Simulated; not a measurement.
## (AlN)3(GaN)1 [0001] superlattice, started as wurtzite: phonons and vibrational spectra

How does (AlN)3(GaN)1 [0001] superlattice, started as wurtzite vibrate, and is this structure a minimum?

Main program and level: unnamed code; DFT PBE, scalar-relativistic, plane waves, PAW.

The structure was built from a prototype and need not be the compound's stable phase.

**1. Set-up**

Symmetry: P3m1, No. 156, trigonal system. Conventional cell: a = 3.130 Å, b = 3.130 Å, c = 10.065 Å, α = 90.00°, β = 90.00°, γ = 120.00°. Nearest to Al lie 4 N at 1.89 to 1.91 Å. Al has 4 N at 1.89 to 1.91 Å nearest. Nearest to Ga lie 4 N at 1.89 to 1.91 Å. Nearest to N lie 4 Al at 1.89 to 1.91 Å. Nearest to N lie 4 Al at 1.89 to 1.91 Å. Farther neighbours and most contacts between anions are not listed.

Coordinates:

```xyz
8
Lattice="3.1300 0.0000 0.0000 -1.5650 2.7107 0.0000 0.0000 0.0000 10.0650" Properties=species:S:1:pos:R:3 pbc="T T T"
Al    0.0000    1.8071    0.0000
Al    1.5650    0.9036    2.5162
Al    0.0000    1.8071    5.0325
Ga    1.5650    0.9036    7.5488
N     0.0000    1.8071    1.8872
N     1.5650    0.9036    4.4034
N     0.0000    1.8071    6.9197
N     1.5650    0.9036    9.4359
```

**2. Rough relaxation**

The start is far from rest, so a relaxation with loose tolerances brings it close first.

Contents of input.yaml:

```yaml
crystal:
  lattice:
    - [3.13, 0.0, 0.0]
    - [-1.565, 2.71066, 0.0]
    - [0.0, 0.0, 10.065]
  atoms:
    - { symbol: Al, position: [0.333333, 0.666667, 0.0] }
    - { symbol: Al, position: [0.666667, 0.333333, 0.25] }
    - { symbol: Al, position: [0.333333, 0.666667, 0.5] }
    - { symbol: Ga, position: [0.666667, 0.333333, 0.75] }
    - { symbol: "N", position: [0.333333, 0.666667, 0.1875] }
    - { symbol: "N", position: [0.666667, 0.333333, 0.4375] }
    - { symbol: "N", position: [0.333333, 0.666667, 0.6875] }
    - { symbol: "N", position: [0.666667, 0.333333, 0.9375] }
kpoints:
  mp_grid: { grid: [9, 9, 2] }
hamiltonian:
  xc: pbe
scf:
  occupations: { method: gaussian, width: 0.1 }
output:
  forces: true
  stress: true
  eigenvalues: true
relax:
  adjacent_minimum: "off"
  f_tol: 0.05
  max_steps: 80
  cell: { stress_tol: 0.5 }
```

Launch:

```sh
$ dft run input.yaml --threads 8 --pin off --max-ram 14336MiB --backend cpu --events-out ev --progress --plain --runs-dir out
```

Numbers of over 12 decimals in the logs are rounded to 6 here.

Output:

```text
[...]
atoms:
    - { symbol: Al, position: [0.333333, 0.666667, 0.00211902] }
    - { symbol: Al, position: [0.666667, 0.333333, 0.248648] }
    - { symbol: Al, position: [0.333333, 0.666667, 0.494805] }
    - { symbol: Ga, position: [0.666667, 0.333333, 0.749460037603] }
    - { symbol: N, position: [0.333333, 0.666667, 0.190360] }
    - { symbol: N, position: [0.666667, 0.333333, 0.436746] }
    - { symbol: N, position: [0.333333, 0.666667, 0.682975] }
    - { symbol: N, position: [0.666667, 0.333333, 0.944887] }
[key lines of the parts left out:]
SCF converged after 6 iterations
Free energy (F): -6940.629901 eV
Fermi energy:    9.311582 eV
P = ⅓ Tr σ = 0.0952 GPa (0.952 kbar)
```

Elapsed: 3.3 s, on 8 threads of Intel Xeon Platinum 8488C (Sapphire Rapids), shared host; peak memory 0.53 GiB; 21 s of CPU time.

Relaxation path:

```tsv
step	energy less that of the first step (eV)	largest force component (eV/Å)	pressure (GPa)	volume (Å³)
1	0.0000	1.5361	4.98	85.40
2	-0.0896	0.7472	2.00	86.50
3	-0.1089	0.1909	0.17	87.27
4	-0.1115	0.0194	-0.03	87.35
5*	-0.1185	0.0191	0.10	87.35
```

Relaxation steps marked * repeat the geometry before them on a plane-wave basis chosen anew for their cell, so energy and pressure can jump there.

Forces are held to the 6 operations that the run works with; a distortion that breaks them can't arise in this run.

```tsv
conventional cell, symmetrised	before	after	change
a (Å)	3.130	3.151	+0.7 %
b (Å)	3.130	3.151	+0.7 %
c (Å)	10.065	10.159	+0.9 %
volume (Å³/atom)	10.67	10.92	+2.3 %
```

The atoms that moved most (Å, as changes of fractional coordinates times the final cell):

```tsv
atom	dx	dy	dz	length
N8	0.000	0.000	0.075	0.075
Al3	0.000	0.000	-0.053	0.053
N7	0.000	0.000	-0.046	0.046
N5	0.000	0.000	0.029	0.029
Al1	0.000	0.000	0.022	0.022
Al2	0.000	0.000	-0.014	0.014
N6	0.000	0.000	-0.008	0.008
Ga4	0.000	0.000	-0.005	0.005
```

The relaxed structure:

```xyz
8
Lattice="3.1510 0.0000 0.0000 -1.5755 2.7288 0.0000 0.0000 0.0000 10.1586" Properties=species:S:1:pos:R:3 pbc="T T T"
Al    0.0000    1.8192    0.0215
Al    1.5755    0.9096    2.5259
Al    0.0000    1.8192    5.0265
Ga    1.5755    0.9096    7.6135
N     0.0000    1.8192    1.9338
N     1.5755    0.9096    4.4367
N     0.0000    1.8192    6.9381
N     1.5755    0.9096    9.5988
```

A gap read on the k-mesh alone can miss the band edges.

This step gave:

```
pressure           : 0.09516 GPa
gap on the k-mesh  : 3.174 eV
volume per atom    : 10.92 Å³
direct gap on mesh : 3.174 eV
```

In this step the volume went from 10.67 to 10.92 Å³/atom.

**3. Bringing the structure to rest**

Harmonic phonons are second derivatives at a point where the forces vanish, and they are wanted at zero stress, so atoms and cell are relaxed first.

Contents of input.yaml:

```yaml
crystal:
  lattice:
    - [3.1509793175, 0.0, 0.0]
    - [-1.5754896588, 2.7288281358, 0.0]
    - [0.0, 0.0, 10.1586256938]
  atoms:
    - { symbol: Al, position: [0.3333333333, 0.6666666667, 0.0021190197] }
    - { symbol: Al, position: [0.6666666667, 0.3333333333, 0.2486481787] }
    - { symbol: Al, position: [0.3333333333, 0.6666666667, 0.4948047476] }
    - { symbol: Ga, position: [0.6666666667, 0.3333333333, 0.7494600376] }
    - { symbol: "N", position: [0.3333333333, 0.6666666667, 0.1903598201] }
    - { symbol: "N", position: [0.6666666667, 0.3333333333, 0.436745863] }
    - { symbol: "N", position: [0.3333333333, 0.6666666667, 0.6829749405] }
    - { symbol: "N", position: [0.6666666667, 0.3333333333, 0.9448873927] }
kpoints:
  mp_grid: { grid: [9, 9, 2] }
hamiltonian:
  xc: pbe
scf:
  occupations: { method: gaussian, width: 0.02 }
output:
  forces: true
  stress: true
  eigenvalues: true
relax:
  adjacent_minimum: "off"
  f_tol: 0.005
  max_steps: 80
  cell: { stress_tol: 0.05 }
```

Output:

```text
[...]
Crystal: 8 atoms, lattice volume = 87.349 Å³
Basis set: ecut = 420 eV, 1677 PW (Γ), exchange–correlation on 48×48×144 points (8 copies of the dense FFT grid, shifted against one another)
Bands: 29, of which v1, the nominal top of the filled ones, is band 21 counted from 1 (20 counted from 0)
Symmetry: 6 space group operations
[...]
k-points: 24 of 162 (time reversal used)
[...]
atoms:
    - { symbol: Al, position: [0.333333, 0.666667, 0.00222269] }
    - { symbol: Al, position: [0.666667, 0.333333, 0.248678] }
    - { symbol: Al, position: [0.333333, 0.666667, 0.494750] }
    - { symbol: Ga, position: [0.666667, 0.333333, 0.749437] }
    - { symbol: N, position: [0.333333, 0.666667, 0.190392] }
    - { symbol: N, position: [0.666667, 0.333333, 0.436724] }
    - { symbol: N, position: [0.333333, 0.666667, 0.682838] }
    - { symbol: N, position: [0.666667, 0.333333, 0.944959] }
[key lines of the parts left out:]
SCF converged after 6 iterations
Free energy (F): -6940.629841 eV
Fermi energy:    9.302815 eV
P = ⅓ Tr σ = 0.0053 GPa (0.053 kbar)
```

Run time: 2.6 s. Hardware: 8 threads; peak memory 0.55 GiB.

Little changed from the start: no atom moved by 0.005 Å and no cell edge by 0.1 %.

Numbers from this step:

```
pressure           : 0.005265 GPa
gap on the k-mesh  : 3.167 eV
direct gap on mesh : 3.167 eV
```

In this step the volume went from 10.92 to 10.92 Å³/atom.

**4. Tight relaxation**

Phonons need a cell at rest on their own settings, so the relaxation is repeated with tight tolerances on forces and stress on the k mesh and occupations of the first response run.

Contents of input.yaml:

```yaml
crystal:
  lattice:
    - [3.1511618332, 0.0, 0.0]
    - [-1.5755809166, 2.728986199, 0.0]
    - [0.0, 0.0, 10.1623658676]
  atoms:
    - { symbol: Al, position: [0.3333333333, 0.6666666667, 0.0022226943] }
    - { symbol: Al, position: [0.6666666667, 0.3333333333, 0.2486775767] }
    - { symbol: Al, position: [0.3333333333, 0.6666666667, 0.4947496087] }
    - { symbol: Ga, position: [0.6666666667, 0.3333333333, 0.7494368565] }
    - { symbol: "N", position: [0.3333333333, 0.6666666667, 0.1903921403] }
    - { symbol: "N", position: [0.6666666667, 0.3333333333, 0.4367239582] }
    - { symbol: "N", position: [0.3333333333, 0.6666666667, 0.6828377148] }
    - { symbol: "N", position: [0.6666666667, 0.3333333333, 0.9449594505] }
kpoints:
  mp_grid: { grid: [9, 9, 2] }
hamiltonian:
  xc: pbe
scf:
  occupations: { method: fixed }
output:
  forces: true
  stress: true
  eigenvalues: true
relax:
  adjacent_minimum: "off"
  f_tol: 0.001
  max_steps: 60
  cell: { stress_tol: 0.01 }
```

Output:

```text
[...]
Crystal: 8 atoms, lattice volume = 87.391 Å³
Basis set: ecut = 420 eV, 1677 PW (Γ), exchange–correlation on 48×48×144 points (8 copies of the dense FFT grid, shifted against one another)
Bands: 29, of which v1, the nominal top of the filled ones, is band 21 counted from 1 (20 counted from 0)
Symmetry: 6 space group operations
[...]
k-points: 24 of 162 (time reversal used)
[...]
atoms:
    - { symbol: Al, position: [0.333333, 0.666667, 0.00222115] }
    - { symbol: Al, position: [0.666667, 0.333333, 0.248677] }
    - { symbol: Al, position: [0.333333, 0.666667, 0.494752] }
    - { symbol: Ga, position: [0.666667, 0.333333, 0.749435] }
    - { symbol: N, position: [0.333333, 0.666667, 0.190391] }
    - { symbol: N, position: [0.666667, 0.333333, 0.436725] }
    - { symbol: N, position: [0.333333, 0.666667, 0.682839] }
    - { symbol: N, position: [0.666667, 0.333333, 0.944961] }
[key lines of the parts left out:]
SCF converged after 9 iterations
Free energy (F): -6940.629888 eV
Fermi energy:    7.718797 eV
P = ⅓ Tr σ = 0.0025 GPa (0.025 kbar)
```

Run time: 2.2 s. Hardware: 8 threads; peak memory 0.54 GiB.

Little changed from the start: no atom moved by 0.005 Å and no cell edge by 0.1 %.

Numbers from this step:

| Item | Value |
| --- | --- |
| pressure | 0.002482 GPa |

The largest force component left is 0.52 meV/Å and the pressure is 0.002 GPa, within the tolerances set. The cell now holds 10.92 Å³/atom.

(Part 1 of 2 ends here.)

[Logs are printed without paths, hosts, clocks, repeated set-up lines and the standing remarks that a program may print on its own settings, such as how far it seeks lower states.]

[Hosts, paths, dates, database ids (printed as entryN), source tags and the programs' standing remarks are cut or masked in the printed files.]
